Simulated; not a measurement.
# B on Ca(111): change of the work function, part 6 of 6

Wanted: Δφ(θ) for B/Ca(111), starting from the fcc site.

Plane-wave DFT, PBE, built-in PAW.

So far, work function, upper face (eV): step 2 (the clean slab) 2.95; step 8 (the slab at 0.25 ML, atoms frozen) 2.87; step 9 (the substrate of the 0.25 ML cell alone) 2.94; step 10 (the adsorbate layer of the 0.25 ML cell alone) 4.04; step 12 (a changed input) 5.29.

### 13. Varying the input

System of this step: Ca(111). The cell holds 4 atoms: 4 Ca. Its edges and angles: a = 3.946 Å, b = 3.946 Å, c = 27.665 Å, α = 90.0°, β = 90.0°, γ = 60.0°. Vacuum lies along c.

Another changed input: it repeats the earlier run at 0 ML with scf.occupations.method from fermi_dirac to cold and scf.occupations.width from 0.1 to 0.001.

input.yaml reads:

```yaml
crystal:
  lattice:
    - [3.945655839, 0.0, 0.0]
    - [1.9728279195, 3.4170381912, 0.0]
    - [0.0, 0.0, 27.6648435062]
  atoms:
    - { symbol: Ca, position: [0.0, 0.0, 0.3253226427] }
    - { symbol: Ca, position: [0.3333333333, 0.3333333333, 0.4417742142] }
    - { symbol: Ca, position: [0.6666666667, 0.6666666667, 0.5582257858] }
    - { symbol: Ca, position: [0.0, 0.0, 0.6746773573] }
kpoints:
  mp_grid: { grid: [9, 9, 1] }
hamiltonian:
  xc: pbe
scf:
  occupations: { method: cold, width: 0.001 }
  convergence: { dr2_threshold: 1.0e-08 }
efield:
  axis: 3
  dipole_correction: true
  ramp_position: 0.97
  ramp_width: 0.06
relax:
  f_tol: 0.02
  max_steps: 60
  constraints: [{ sites: [0, 1] }]
output:
  write_potential: true
  write_density: true
  volumetric_format: npy
```

Launch:

```bash
$ dft run input.yaml --threads 4 --pin off --max-ram 12288MiB --backend cpu --events-out ev --progress --plain --runs-dir out
```

Numbers of over 12 decimals in the logs are rounded to 6 here.

What it wrote:

```text
[...]
Crystal: 4 atoms, lattice volume = 372.990 Å³
Basis set: ecut = 420 eV, 7365 PW (Γ), exchange–correlation on 54×54×384 points (8 copies of the dense FFT grid, shifted against one another)
Bands: 24, of which v1, the nominal top of the filled ones, is band 20 counted from 1 (19 counted from 0)
Symmetry: 6 space group operations
k-points: 12 of 81 (time reversal used)
[...]
SCF iter   1: F=—  HF=-7266.632114 eV  |F-HF|=—  |Δ(HF+E_count)|=         —  Δρ=2.05e-3  dr2=4.28e-1  ethr=1.77e-3  p=0.000 e·Å  D=1.48e-14 V/Å  ΔV_dip=-0.00 eV  dr2_dipole=3.63e-10  V_vac-E_F(+/−)=2.87/2.87 eV  ⟨swp⟩=13.0  Hψ=1827  notcnv=0
[...]
SCF iter  26: F=-7266.619356 eV  HF=-7266.619356 eV  |F-HF|=2.79e-8  |Δ(HF+E_count)|=   4.04e-8  S|Δr|=    0.00e0  Δρ=1.06e-6  dr2=3.28e-9  ethr=2.50e-11  p=0.000 e·Å  D=1.01e-7 V/Å  ΔV_dip=-0.00 eV  dr2_dipole=8.42e-11  V_vac-E_F(+/−)=2.97/2.97 eV  ⟨swp⟩=6.7  Hψ=1478  notcnv=0
SCF 1 converged in 26 iterations: F = -7266.619356 eV  dr2 = 3.28e-9
[...]
relax step   1: F+E_penalty+E_count = -7266.61935581 eV  Δ(F+E_penalty+E_count) = +0.000e0 eV  max|allowed force component| = 1.192e-1 eV/Å  Δτ_max = 0.0000 Å  (26 SCF iters, accepted)
[...]
SCF iter  28: F=-7266.630355 eV  HF=-7266.630355 eV  |F-HF|=6.00e-9  |Δ(HF+E_count)|=   2.17e-9  S|Δr|=    0.00e0  Δρ=4.73e-7  dr2=6.65e-9  ethr=2.50e-11  p=0.001 e·Å  D=6.82e-4 V/Å  ΔV_dip=-0.02 eV  dr2_dipole=1.18e-9  V_vac-E_F(+/−)=2.87/2.89 eV  ⟨swp⟩=8.1  Hψ=1532  notcnv=0
SCF 2 converged in 28 iterations: F = -7266.630355 eV  dr2 = 6.65e-9
[...]
relax step   2: F+E_penalty+E_count = -7266.63035471 eV  Δ(F+E_penalty+E_count) = -1.100e-2 eV  max|allowed force component| = 8.302e-2 eV/Å  Δτ_max = 0.1140 Å  (28 SCF iters, accepted)
[...]
SCF iter  22: F=-7266.633525 eV  HF=-7266.633525 eV  |F-HF|=1.09e-8  |Δ(HF+E_count)|=   2.66e-9  S|Δr|=    0.00e0  Δρ=9.78e-7  dr2=7.55e-9  ethr=2.50e-11  p=0.005 e·Å  D=2.19e-3 V/Å  ΔV_dip=-0.06 eV  dr2_dipole=2.86e-9  V_vac-E_F(+/−)=2.87/2.93 eV  ⟨swp⟩=7.4  Hψ=1730  notcnv=0
SCF 3 converged in 22 iterations: F = -7266.633525 eV  dr2 = 7.55e-9
relax step   3: F+E_penalty+E_count = -7266.63352540 eV  Δ(F+E_penalty+E_count) = -3.171e-3 eV  max|allowed force component| = 4.402e-2 eV/Å  Δτ_max = 0.1947 Å  (22 SCF iters, accepted)
[...]
relax step   4: F+E_penalty+E_count = -7266.63383653 eV  Δ(F+E_penalty+E_count) = -3.111e-4 eV  max|allowed force component| = 5.552e-2 eV/Å  Δτ_max = 0.0411 Å  (25 SCF iters, accepted)
SCF iter   1: F=—  HF=-7266.635562 eV  |F-HF|=—  |Δ(HF+E_count)|=         —  Δρ=5.62e-4  dr2=2.95e-2  ethr=4.22e-4  p=0.005 e·Å  D=2.30e-3 V/Å  ΔV_dip=-0.06 eV  dr2_dipole=7.35e-3  V_vac-E_F(+/−)=2.86/2.93 eV  ⟨swp⟩=4.9  Hψ=704  notcnv=0  defer=2
[...]
SCF iter  22: F=-7266.635082 eV  HF=-7266.635082 eV  |F-HF|=4.46e-9  |Δ(HF+E_count)|=  7.47e-10  S|Δr|=    0.00e0  Δρ=4.27e-7  dr2=5.09e-9  ethr=2.50e-11  p=0.004 e·Å  D=1.71e-3 V/Å  ΔV_dip=-0.05 eV  dr2_dipole=3.18e-10  V_vac-E_F(+/−)=2.87/2.92 eV  ⟨swp⟩=8.2  Hψ=1451  notcnv=0
SCF 5 converged in 22 iterations: F = -7266.635082 eV  dr2 = 5.09e-9
relax step   5: F+E_penalty+E_count = -7266.63508194 eV  Δ(F+E_penalty+E_count) = -1.245e-3 eV  max|allowed force component| = 4.806e-3 eV/Å  Δτ_max = 0.0355 Å  (22 SCF iters, accepted)
[...]
SCF converged after 22 iterations
Stability not checked: this state was not tested for a lower state beside it, because cold or Methfessel-Paxton smearing, or corrected tetrahedra, fill the levels in a way that the test cannot read (fill_not_monotonic; see scf.lower_state_search)
Free energy (F): -7266.635082 eV
[...]
Internal energy: -7266.635058 eV  (E = F + TS)
E sigma→0 (E₀):  -7266.635074 eV
Entropy (-TS):   -0.000024 eV (-0.006 meV/atom)
Fermi energy:    0.791674 eV
Dipole field:    D = 0.001727 V/Å  (p = 0.003560 e·Å, saw-weighted, corrected)
Work function:   Φ+ = 2.8715 eV   Φ− = 2.9193 eV
[...]
--- Forces (eV/Å), atoms counted from 1 ---
  atom   1  Ca     0.00000000     0.00000000     0.11854053
  atom   2  Ca    -0.00000000     0.00000000    -0.12101775
  atom   3  Ca     0.00000000    -0.00000000    -0.00233309
  atom   4  Ca     0.00000000    -0.00000000     0.00480610
  max |Σ_I F_I| component: 4.22e-6 eV/Å
--- Band table (eV; the first three rows and the last of 12) ---
  k-point 0: bands = [... 16 lower, -3.0970, -2.6082, -1.7850, -0.8038, 0.7053, 1.1423, 1.6739, 2.2648]
  k-point 1: bands = [... 16 lower, -2.9156, -2.4309, -1.6122, -0.6363, 0.7501, 1.2228, 1.7199, 2.2503]
  k-point 2: bands = [... 16 lower, -2.3907, -1.9210, -1.1214, -0.1727, 0.8703, 1.4090, 1.7640, 2.0547]
  k-point 11: bands = [... 16 lower, 0.5666, 0.5710, 0.6297, 0.8083, 0.8086, 1.0511, 1.3925, 1.4012]
--- Relaxed structure (5 steps of the walk, 5 accepted, 0 SCFs on fresh bases) ---
  F+E_penalty+E_count = -7266.63508194 eV   max|allowed force component| = 4.806e-3 eV/Å
  atoms:
    - { symbol: Ca, position: [0.0, 0.0, 0.3253226427] }
    - { symbol: Ca, position: [0.333333, 0.333333, 0.4417742142] }
    - { symbol: Ca, position: [0.666667, 0.666667, 0.554548] }
    - { symbol: Ca, position: [0, 0, 0.665857] }
```

The job ended after 22 s (4 threads of Arm Neoverse V1, shared host; peak memory 0.59 GiB; 83 s of CPU time).

Step by step:

```
step  energy less that of the first step (eV)  largest force component (eV/Å)
   1                                   0.0000                          0.1192
   2                                  -0.0110                          0.0830
   3                                  -0.0142                          0.0440
   4                                  -0.0145                          0.0555
   5                                  -0.0157                          0.0048
```

The run keeps the 6 symmetry operations that it works with, so distortions that break them were not tested.

The atoms that moved most (Å):

```
atom     dx     dy      dz  length
 Ca4  0.000  0.000  -0.244   0.244
 Ca3  0.000  0.000  -0.102   0.102
```

Final coordinates:

```xyz
4
Lattice="3.9457 0.0000 0.0000 1.9728 3.4170 0.0000 0.0000 0.0000 27.6648" Properties=species:S:1:pos:R:3
Ca    0.0000    0.0000    9.0000
Ca    1.9728    1.1390   12.2216
Ca    3.9457    2.2780   15.3415
Ca    0.0000    0.0000   18.4208
```

This step gave:

```
work function, upper face      : 2.872 eV
work function, lower face      : 2.919 eV
dipole along the normal        : 0.003560 e·Å
step between the vacuum levels : -0.04779 eV
```

```
                      quantity  this run  earlier run  difference
work function, upper face (eV)     2.872        2.954      -0.083
work function, lower face (eV)     2.919        2.989      -0.069
 dipole along the normal (e·Å)  0.003560     0.002591      9.7e-4
```

What moves beyond 0.01 in its unit (for the dipole 0.5 % and 5e-5 e·Å): dipole along the normal (+0.00097 e·Å), work function, upper face (-0.0825 eV) and work function, lower face (-0.0695 eV).

### 14. Outcome

| Property | Result |
| --- | --- |
| work function of the clean face | 2.95 eV |
| work function at 0.11 ML | 2.93 eV |
| work function at 0.25 ML | 2.87 eV |
| work function at 0.5 ML | 2.74 eV |
| work function at 1 ML | 5.29 eV |
| dipole per adsorbate at 0.11 ML, positive end outwards | 0.11 D |
| step of the potential from the moved charge at 0.25 ML, upper less lower side, atoms held | -0.0700 eV |

**Reading.** At the lowest coverage B changes the work function of Ca(111) by under 0.15 eV, within the error of so thin a slab; the largest change, +2.33 eV, comes at higher coverage. The work function passes a minimum near 0.5 ML among the coverages run and rises again. At some coverage the adsorbate ends level with or under the highest substrate atom. The slab has 4 layers, at the tabulated experimental lattice constant, one starting site was run, and quantum-size effects of a slab this thin can reach one or two tenths of an eV.

[Logs are printed without paths, hosts, clocks, repeated set-up lines and the standing remarks that a program may print on its own settings, such as how far it seeks lower states.]

[Hosts, paths, dates, database ids (printed as entryN), source tags and the programs' standing remarks are cut or masked in the printed files.]

[Maps of the electrostatic potential energy from the program leave out the sawtooth potential of an applied field or a dipole correction, so their vacuum need not be flat; planar profiles and work functions include it.]
